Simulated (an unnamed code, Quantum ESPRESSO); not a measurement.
# Rh(100), 5 layers against a metal electrode, part 5 of 7

Aim: potential against charge for Rh(100), 5 layers facing a metal electrode, and the capacitance that follows.

Quantum ESPRESSO 7.5; plane-wave DFT, PBE, GBRV ultrasoft pseudopotentials; geometry by the unnamed code with PAW datasets.

So far. Step 8 (SCF with pw.x: charge 0.0433 e): The electrode's potential over the Fermi level goes from 8.050 to 11.008 eV, the far face's from 5.101 to 5.101 eV. Step 8 (SCF with pw.x: charge 0.0433 e): Gauss's law asks for a slope of 180.95 q/A = 1.085 eV/Å in the gap; the run gives 1.085.

**10. Ground state: constant Fermi level -4.5 eV**

GC-SCF turns the question round: the Fermi level is set (gcscf_mu, against the electrode) and the charge is found.

mu0.in

```
&control
  prefix = 'mu0'
  outdir = './out'
  pseudo_dir = './pseudo'
  calculation = 'scf'
  tprnfor = .true.
/
&system
  ibrav = 0
  nat = 5
  ntyp = 1
  ecutwfc = 40
  ecutrho = 200
  occupations = 'smearing'
  smearing = 'mv'
  degauss = 0.02
  assume_isolated = 'esm'
  esm_bc = 'bc3'
  lgcscf = .true.
  gcscf_mu = -4.5
  gcscf_conv_thr = 0.001
/
&electrons
  conv_thr = 1e-09
  mixing_beta = 0.2
  electron_maxstep = 160
  mixing_mode = 'TF'
  diagonalization = 'rmm-davidson'
  diago_rmm_conv = .false.
  diago_full_acc = .true.
/
ATOMIC_SPECIES
  Rh  102.9055  rh_pbe_v1.4.uspp.F.UPF
CELL_PARAMETERS angstrom
  2.68700576850000 0.00000000000000 0.00000000000000
  0.00000000000000 2.68700576850000 0.00000000000000
  0.00000000000000 0.00000000000000 22.60000000000000
ATOMIC_POSITIONS crystal
  Rh  0.000000000000 0.000000000000 -0.146048524770
  Rh  0.500000000000 0.500000000000 -0.061977728370
  Rh  0.000000000000 0.000000000000 0.022093068130
  Rh  0.500000000000 0.500000000000 0.108499502727
  Rh  -0.000000000000 0.000000000000 0.190296312380
K_POINTS automatic
  10 10 1 0 0 0
```

Started as:

```sh
> OMP_NUM_THREADS=1 mpirun -n 4 pw.x -nk 4 -in mu0.in > mu0.out
```

Log:

```text
[banner, memory and clock lines left out]
Program PWSCF v.7.5 starts
[citation notice left out]

[...]
Message from routine iosys:
[...]
Message from routine setup:
[...]
bravais-lattice index     =            0
     lattice parameter (alat)  =       5.0777  a.u.
     unit-cell volume          =    1101.1392 (a.u.)^3
     number of atoms/cell      =            5
     number of atomic types    =            1
     number of electrons       =        75.00
     number of Kohn-Sham states=           46
     kinetic-energy cutoff     =      40.0000  Ry
     charge density cutoff     =     200.0000  Ry
     scf convergence threshold =      1.0E-09
     mixing beta               =       0.2000
     number of iterations used =            8  TF        mixing
     Exchange-correlation=  SLA  PW   PBX  PBC
                           (   1   4   3   4   0   0   0)

     Effective Screening Medium Method
     Boundary Conditions: Vacuum-Slab-Metal
     total charge in unit cell        =   0.0000
     grid points for fit at edges     =        4

     >>>>> Grand-Canonical SCF is activated <<<<<
     Initial Total Charge  =     0.000000 e
     Target Fermi Energy   =    -4.500000 eV
     Thr. of Fermi Energy  =     0.001000 eV
     Wave-shift of Kerker  =     0.400000 bohr^-1
     Wave-shift of Hartree =     1.500000 bohr^-1
     Mixing Rate of Fermi  =     0.050000

[...]
PseudoPot. # 1 for Rh read from file:
     ./pseudo/rh_pbe_v1.4.uspp.F.UPF
     Pseudo is Ultrasoft + core correction, Zval = 15.0
     Generated by new atomic code, or converted to UPF format
     Using radial grid of  969 points,  7 beta functions with:
                l(1) =   0
                l(2) =   0
                l(3) =   1
                l(4) =   1
                l(5) =   2
                l(6) =   2
                l(7) =   2
     Q(r) pseudized with  8 coefficients,  rinner =    1.200   1.200   1.200
                                                       1.200   1.200

     atomic species   valence    mass     pseudopotential
     Rh               15.00   102.90550     Rh( 1.00)

      8 Sym. Ops. (no inversion) found

[...]
number of k points=    21  Marzari-Vanderbilt smearing, width (Ry)=  0.0200
[...]
Dense  grid:    52725 G-vectors     FFT dimensions: (  24,  24, 200)

     Smooth grid:    37663 G-vectors     FFT dimensions: (  24,  24, 180)

     Initial potential from superposition of free atoms

     starting charge      72.4995, renormalised to      75.0000

     negative rho (up, down):  2.850E-01 0.000E+00
     Starting wfcs are   60 randomized atomic wfcs

     Self-consistent Calculation

     iteration #  1     ecut=    40.00 Ry     beta= 0.20
     Davidson diagonalization with overlap
     ethr =  1.00E-05,  avg # of iterations = 63.3

     negative rho (up, down):  2.823E-01 0.000E+00

     total energy              =    -856.04869100 Ry
     estimated scf accuracy    <       1.76942006 Ry

     total charge of GC-SCF    =       0.01119383 e
     the Fermi energy          =      -2.12621201 eV
                        (error :       2.37378799 eV)

     iteration #  2     ecut=    40.00 Ry     beta= 0.20
[...]
negative rho (up, down):  2.820E-01 0.000E+00

[...]
total energy              =    -855.27914885 Ry
     estimated scf accuracy    <       0.79239228 Ry

     total charge of GC-SCF    =      -0.00018172 e
     the Fermi energy          =      -5.69116996 eV
                        (error :       1.19116996 eV)

     iteration #  3     ecut=    40.00 Ry     beta= 0.20
     RMM-DIIS diagonalization
     c_bands:  2 eigenvalues not converged
     c_bands:  3 eigenvalues not converged
     c_bands:  3 eigenvalues not converged
     c_bands:  2 eigenvalues not converged
[...]
negative rho (up, down):  2.823E-01 0.000E+00

[...]
total energy              =    -855.61172514 Ry
     estimated scf accuracy    <       3.44959487 Ry

     total charge of GC-SCF    =       0.00389564 e
     the Fermi energy          =      -0.70693637 eV
                        (error :       3.79306363 eV)

     iteration #  4     ecut=    40.00 Ry     beta= 0.20
     RMM-DIIS diagonalization
     c_bands:  1 eigenvalues not converged
     c_bands:  1 eigenvalues not converged
[...]
negative rho (up, down):  2.834E-01 0.000E+00

[...]
total energy              =    -855.94394618 Ry
     estimated scf accuracy    <       0.67756021 Ry

     total charge of GC-SCF    =       0.00032484 e
     the Fermi energy          =      -3.88312600 eV
                        (error :       0.61687400 eV)

     iteration #  5     ecut=    40.00 Ry     beta= 0.20
[...]
negative rho (up, down):  2.846E-01 0.000E+00

[...]
total energy              =    -855.88708082 Ry
     estimated scf accuracy    <       0.58128301 Ry

     total charge of GC-SCF    =      -0.00249168 e
     the Fermi energy          =      -3.67604168 eV
                        (error :       0.82395832 eV)

     iteration #  6     ecut=    40.00 Ry     beta= 0.20
     RMM-DIIS diagonalization
[...]
negative rho (up, down):  2.866E-01 0.000E+00

[...]
total energy              =    -855.79198673 Ry
     estimated scf accuracy    <       0.19251304 Ry

     total charge of GC-SCF    =       0.00052638 e
     the Fermi energy          =      -3.68366189 eV
                        (error :       0.81633811 eV)

[...]
iteration # 34     ecut=    40.00 Ry     beta= 0.20
     RMM-DIIS diagonalization
     c_bands:  1 eigenvalues not converged
     c_bands:  1 eigenvalues not converged
[...]
negative rho (up, down):  2.921E-01 0.000E+00

[...]
total energy              =    -855.84509198 Ry
     estimated scf accuracy    <          3.7E-09 Ry

     total charge of GC-SCF    =      -0.00461731 e
     the Fermi energy          =      -4.50033374 eV
                        (error :       0.00033374 eV)

     iteration # 35     ecut=    40.00 Ry     beta= 0.20
[...]
c_bands:  1 eigenvalues not converged
     c_bands:  1 eigenvalues not converged
     c_bands:  1 eigenvalues not converged
[...]
negative rho (up, down):  2.920E-01 0.000E+00

[...]
total energy              =    -855.84515784 Ry
     estimated scf accuracy    <          2.2E-09 Ry

     total charge of GC-SCF    =      -0.00463127 e
     the Fermi energy          =      -4.50013841 eV
                        (error :       0.00013841 eV)

     iteration # 36     ecut=    40.00 Ry     beta= 0.20
     RMM-DIIS diagonalization
     c_bands:  1 eigenvalues not converged
     c_bands:  1 eigenvalues not converged
     c_bands:  2 eigenvalues not converged
     c_bands:  1 eigenvalues not converged
[...]
negative rho (up, down):  2.920E-01 0.000E+00

[...]
total energy              =    -855.84522522 Ry
     estimated scf accuracy    <          1.5E-09 Ry

     total charge of GC-SCF    =      -0.00465927 e
     the Fermi energy          =      -4.50009538 eV
                        (error :       0.00009538 eV)

     iteration # 37     ecut=    40.00 Ry     beta= 0.20
     RMM-DIIS diagonalization
     c_bands:  1 eigenvalues not converged
[...]
negative rho (up, down):  2.920E-01 0.000E+00

[...]
End of self-consistent calculation

          k = 0.0000 0.0000 0.0000 (  4653 PWs)   bands (ev):

   -51.4934 -51.3011 -51.1102 -51.1102 -51.0473 -51.0473 -51.0389 -50.9271
   -50.9271 -50.4955 -50.4875 -50.4875 -50.4464 -50.4275 -50.4275 -11.9634
   -10.8219 -10.5084 -10.1864  -9.7709  -9.6573  -9.5643  -8.8115  -8.0245
    -7.6615  -7.2661  -7.2661  -6.5568  -6.5568  -6.2826  -5.9963  -5.6267
    -5.4484  -5.4484  -5.3050  -5.0216  -4.9849  -4.4466  -4.3343  -4.3343
    -3.9772  -3.8721  -3.6957  -3.6957  -3.1539  -1.9027

          k = 0.0000 0.1000 0.0000 (  4681 PWs)   bands (ev):

   -51.4818 -51.3119 -51.1374 -51.1210 -51.1026 -51.0433 -51.0088 -50.9653
   -50.9276 -50.5236 -50.4909 -50.4854 -50.4643 -50.4422 -50.4251 -11.7114
   -10.6119 -10.3365 -10.0010  -9.6393  -9.4445  -9.3965  -8.6686  -7.9575
    -7.5337  -7.3262  -7.2067  -6.9966  -6.6027  -6.2871  -5.8866  -5.7920
    -5.7383  -5.6034  -5.4040  -4.9207  -4.9024  -4.8244  -4.6919  -4.1708
    -4.1283  -4.0725  -3.9632  -3.6515  -2.3383  -0.9326

[...]
the Fermi energy is    -4.5000 ev

!    total energy              =    -855.84519035 Ry
     estimated scf accuracy    <          8.2E-10 Ry

!    total charge of GC-SCF    =      -0.00465822 e
     smearing contrib. (-TS)   =       0.00227058 Ry
     internal energy E=F+TS    =    -855.84746092 Ry

     The total energy is F=E-TS. E is the sum of the following terms:
     one-electron contribution =  -95654.35664420 Ry
     hartree contribution      =   47824.65625590 Ry
     xc contribution           =    -149.56491294 Ry
     ewald contribution        =   47123.41629964 Ry
     pot.stat. contrib. (-muN) =       0.00154068 Ry

     convergence has been achieved in  37 iterations

     negative rho (up, down):  2.920E-01 0.000E+00

     Forces acting on atoms (cartesian axes, Ry/au):

     atom    1 type  1   force =     0.00000000    0.00000000    0.01379911
     atom    2 type  1   force =     0.00000000    0.00000000   -0.02377127
     atom    3 type  1   force =     0.00000000    0.00000000    0.00987936
     atom    4 type  1   force =     0.00000000    0.00000000    0.00109813
     atom    5 type  1   force =     0.00000000    0.00000000   -0.00093564

     Total force =     0.029243     Total SCF correction =     0.000885

[...]
```

Numbers from this step:

| Item | Value |
| --- | --- |
| Fermi energy | -4.5 eV |
| charge found by GC-SCF | -0.004658 e |
| vacuum line at the lower end of the cell, over the Fermi level | 5.083 eV |
| slope of the potential above | -0.1167 eV/Å |
| vacuum line at the upper end of the cell, over the Fermi level | 4.500 eV |

Electrostatic potential energy of an electron; zero at the Fermi level. Table of potential energy, planar mean by z:

z (Å), potential energy, planar mean (eV) and a bar from the least value:
```
    -11.0        5.1 ##############################
    -10.5        5.1 ##############################
    -10.0        5.1 ##############################
     -9.5        5.1 ##############################
     -9.0        5.1 ##############################
     -8.5        5.1 ##############################
     -8.0        5.1 ##############################
     -7.5        5.1 ##############################
     -7.0        5.1 ##############################
     -6.5        5.1 ##############################
     -6.0        5.0 ##############################
     -5.5        4.9 ##############################
     -5.0        4.5 #############################
     -4.5        2.8 ###########################
     -4.0       -4.2 #################
     -3.5      -14.3 ##
     -3.0      -13.0 ####
     -2.5       -3.9 #################
     -2.0       -7.6 ############
     -1.5      -15.6 
     -1.0      -11.7 ######
     -0.5       -3.6 ##################
      0.0       -9.7 #########
      0.5      -15.9 
      1.0       -9.6 #########
      1.5       -2.8 ###################
      2.0      -10.7 #######
      2.5      -15.9 
      3.0       -8.9 ##########
      3.5       -4.5 ################
      4.0      -13.1 ####
      4.5      -14.4 ##
      5.0       -4.2 #################
      5.5        2.8 ###########################
      6.0        4.5 #############################
      6.5        4.9 ##############################
      7.0        4.9 ##############################
      7.5        4.9 ##############################
      8.0        4.9 ##############################
      8.5        4.8 ##############################
      9.0        4.8 ##############################
      9.5        4.7 #############################
     10.0        4.7 #############################
     10.5        4.6 #############################
     11.0        4.5 #############################
```

Gauss's law asks for a slope of 180.95 q/A = -0.117 eV/Å in the gap; the run gives -0.117.

**11. Ground state: constant Fermi level -5.0 eV**

mu1.in, as its differences from the input of step 10:

```diff
@@ -1,3 +1,3 @@
 &control
-  prefix = 'mu0'
+  prefix = 'mu1'
   outdir = './out'
@@ -19,3 +19,3 @@
   lgcscf = .true.
-  gcscf_mu = -4.5
+  gcscf_mu = -5.0
   gcscf_conv_thr = 0.001
```

Started as:

```sh
> OMP_NUM_THREADS=1 mpirun -n 4 pw.x -nk 4 -in mu1.in > mu1.out
```

Log:

```text
[banner, memory and clock lines left out]
Program PWSCF v.7.5 starts
[...]
Message from routine iosys:
[...]
Message from routine setup:
[...]
number of electrons       =        75.00
     number of Kohn-Sham states=           46
     kinetic-energy cutoff     =      40.0000  Ry
     charge density cutoff     =     200.0000  Ry
[...]
number of k points=    21  Marzari-Vanderbilt smearing, width (Ry)=  0.0200
[...]
Dense  grid:    52725 G-vectors     FFT dimensions: (  24,  24, 200)
[...]
negative rho (up, down):  2.850E-01 0.000E+00
     Starting wfcs are   60 randomized atomic wfcs
[...]
negative rho (up, down):  2.823E-01 0.000E+00
[...]
estimated scf accuracy    <       1.80402210 Ry
[...]
the Fermi energy          =      -2.15121201 eV
[...]
negative rho (up, down):  2.819E-01 0.000E+00
[...]
estimated scf accuracy    <       0.87842054 Ry
[...]
the Fermi energy          =      -6.24880650 eV
[...]
negative rho (up, down):  2.822E-01 0.000E+00
[...]
estimated scf accuracy    <       3.70348519 Ry
[...]
the Fermi energy          =      -1.05994456 eV
[...]
negative rho (up, down):  2.831E-01 0.000E+00
[...]
estimated scf accuracy    <       0.80208921 Ry
[...]
the Fermi energy          =      -4.19959015 eV
[...]
negative rho (up, down):  2.845E-01 0.000E+00
[...]
estimated scf accuracy    <       0.69449281 Ry
[...]
the Fermi energy          =      -4.06920066 eV
[...]
negative rho (up, down):  2.862E-01 0.000E+00
[...]
estimated scf accuracy    <       0.23326929 Ry
[...]
the Fermi energy          =      -4.15258844 eV
[...]
negative rho (up, down):  2.889E-01 0.000E+00
[...]
estimated scf accuracy    <       0.01380781 Ry
[...]
the Fermi energy          =      -5.31771173 eV
[...]
negative rho (up, down):  2.910E-01 0.000E+00
[...]
estimated scf accuracy    <       0.00712637 Ry
[...]
the Fermi energy          =      -4.54841233 eV
[...]
negative rho (up, down):  2.928E-01 0.000E+00
[...]
estimated scf accuracy    <       0.05177250 Ry
[...]
the Fermi energy          =      -5.06944902 eV
[...]
negative rho (up, down):  2.945E-01 0.000E+00
[...]
estimated scf accuracy    <       0.00968131 Ry
[...]
the Fermi energy          =      -4.86545074 eV
[...]
negative rho (up, down):  2.946E-01 0.000E+00
[...]
estimated scf accuracy    <       0.00635240 Ry
[...]
the Fermi energy          =      -4.93592724 eV
[...]
negative rho (up, down):  2.941E-01 0.000E+00
[...]
estimated scf accuracy    <       0.00547709 Ry
[...]
the Fermi energy          =      -4.94039361 eV
[...]
negative rho (up, down):  2.945E-01 0.000E+00
[...]
estimated scf accuracy    <       0.00097930 Ry
[...]
the Fermi energy          =      -4.98472958 eV
[...]
negative rho (up, down):  2.944E-01 0.000E+00
[...]
estimated scf accuracy    <       0.00005107 Ry
[...]
the Fermi energy          =      -5.01120698 eV
[...]
negative rho (up, down):  2.940E-01 0.000E+00
[...]
estimated scf accuracy    <       0.00000882 Ry
[...]
the Fermi energy          =      -5.00971031 eV
[...]
negative rho (up, down):  2.938E-01 0.000E+00
[...]
estimated scf accuracy    <       0.00000456 Ry
[...]
the Fermi energy          =      -5.00570634 eV
[...]
negative rho (up, down):  2.939E-01 0.000E+00
[...]
estimated scf accuracy    <       0.00002332 Ry
[...]
the Fermi energy          =      -4.99765986 eV
[...]
negative rho (up, down):  2.937E-01 0.000E+00
[...]
estimated scf accuracy    <       0.00000510 Ry
[...]
the Fermi energy          =      -5.00786806 eV
[...]
negative rho (up, down):  2.936E-01 0.000E+00
[...]
estimated scf accuracy    <       0.00000092 Ry
[...]
the Fermi energy          =      -5.00379820 eV
[...]
negative rho (up, down):  2.935E-01 0.000E+00
[...]
estimated scf accuracy    <       0.00000368 Ry
[...]
the Fermi energy          =      -5.00132192 eV
[...]
negative rho (up, down):  2.932E-01 0.000E+00
[...]
estimated scf accuracy    <       0.00000110 Ry
[...]
the Fermi energy          =      -5.00245213 eV
[...]
negative rho (up, down):  2.932E-01 0.000E+00
[...]
estimated scf accuracy    <       0.00000058 Ry
[...]
the Fermi energy          =      -5.00197958 eV
[...]
negative rho (up, down):  2.929E-01 0.000E+00
[...]
estimated scf accuracy    <       0.00000017 Ry
[...]
the Fermi energy          =      -5.00298224 eV
[...]
negative rho (up, down):  2.928E-01 0.000E+00
[...]
estimated scf accuracy    <       0.00000035 Ry
[...]
the Fermi energy          =      -5.00107613 eV
[...]
negative rho (up, down):  2.927E-01 0.000E+00
[...]
estimated scf accuracy    <       0.00000009 Ry
[...]
the Fermi energy          =      -5.00126503 eV
[...]
negative rho (up, down):  2.926E-01 0.000E+00
[...]
estimated scf accuracy    <       0.00000007 Ry
[...]
the Fermi energy          =      -5.00106385 eV
[...]
negative rho (up, down):  2.925E-01 0.000E+00
[...]
estimated scf accuracy    <       0.00000006 Ry
[...]
the Fermi energy          =      -5.00097345 eV
[...]
negative rho (up, down):  2.924E-01 0.000E+00
[...]
estimated scf accuracy    <       0.00000003 Ry
[...]
the Fermi energy          =      -5.00102289 eV
[...]
negative rho (up, down):  2.923E-01 0.000E+00
[...]
estimated scf accuracy    <       0.00000004 Ry
[...]
the Fermi energy          =      -5.00115129 eV
[...]
negative rho (up, down):  2.922E-01 0.000E+00
[...]
estimated scf accuracy    <       0.00000002 Ry
[...]
the Fermi energy          =      -5.00057997 eV
[...]
negative rho (up, down):  2.922E-01 0.000E+00
[...]
estimated scf accuracy    <       0.00000002 Ry
[...]
the Fermi energy          =      -5.00033567 eV
[...]
negative rho (up, down):  2.921E-01 0.000E+00
[...]
estimated scf accuracy    <       0.00000002 Ry
[...]
the Fermi energy          =      -5.00033570 eV
[...]
negative rho (up, down):  2.921E-01 0.000E+00
[...]
estimated scf accuracy    <          8.0E-09 Ry
[...]
the Fermi energy          =      -5.00028215 eV
[...]
negative rho (up, down):  2.921E-01 0.000E+00
[...]
estimated scf accuracy    <          2.4E-09 Ry
[...]
the Fermi energy          =      -5.00024800 eV
[...]
negative rho (up, down):  2.920E-01 0.000E+00
[...]
estimated scf accuracy    <          1.5E-09 Ry
[...]
the Fermi energy          =      -5.00018363 eV
[...]
negative rho (up, down):  2.920E-01 0.000E+00
[...]
estimated scf accuracy    <          1.0E-09 Ry
[...]
the Fermi energy          =      -5.00008955 eV
[...]
negative rho (up, down):  2.920E-01 0.000E+00
[...]
the Fermi energy is    -5.0001 ev
!    total energy              =    -855.84508399 Ry
     estimated scf accuracy    <          6.6E-10 Ry
!    total charge of GC-SCF    =      -0.00091805 e
     smearing contrib. (-TS)   =       0.00226333 Ry
     internal energy E=F+TS    =    -855.84734732 Ry
[...]
one-electron contribution =  -95651.62657311 Ry
     hartree contribution      =   47821.92604655 Ry
     xc contribution           =    -149.56345778 Ry
     ewald contribution        =   47123.41629964 Ry
[...]
convergence has been achieved in  37 iterations
     negative rho (up, down):  2.920E-01 0.000E+00
[...]
Total force =     0.029283     Total SCF correction =     0.000121
[...]
```

Read from the output:

```
Fermi energy                                                   : -5.000 eV
charge found by GC-SCF                                         : -9.18e-4 e
vacuum line at the lower end of the cell, over the Fermi level : 5.092 eV
slope of the potential above                                   : -0.02298 eV/Å
vacuum line at the upper end of the cell, over the Fermi level : 5.000 eV
```

Gauss's law asks for a slope of 180.95 q/A = -0.023 eV/Å in the gap; the run gives -0.023.

[end of part 5 of 7]

[Logs are printed without paths, hosts, clocks, repeated set-up lines and the standing remarks that a program may print on its own settings, such as how far it seeks lower states.]

[Hosts, paths, dates, database ids (printed as entryN), source tags and the programs' standing remarks are cut or masked in the printed files.]

[Maps of the electrostatic potential energy from the unnamed code leave out the sawtooth potential of an applied field or a dipole correction, so their vacuum need not be flat; planar profiles and work functions include it.]
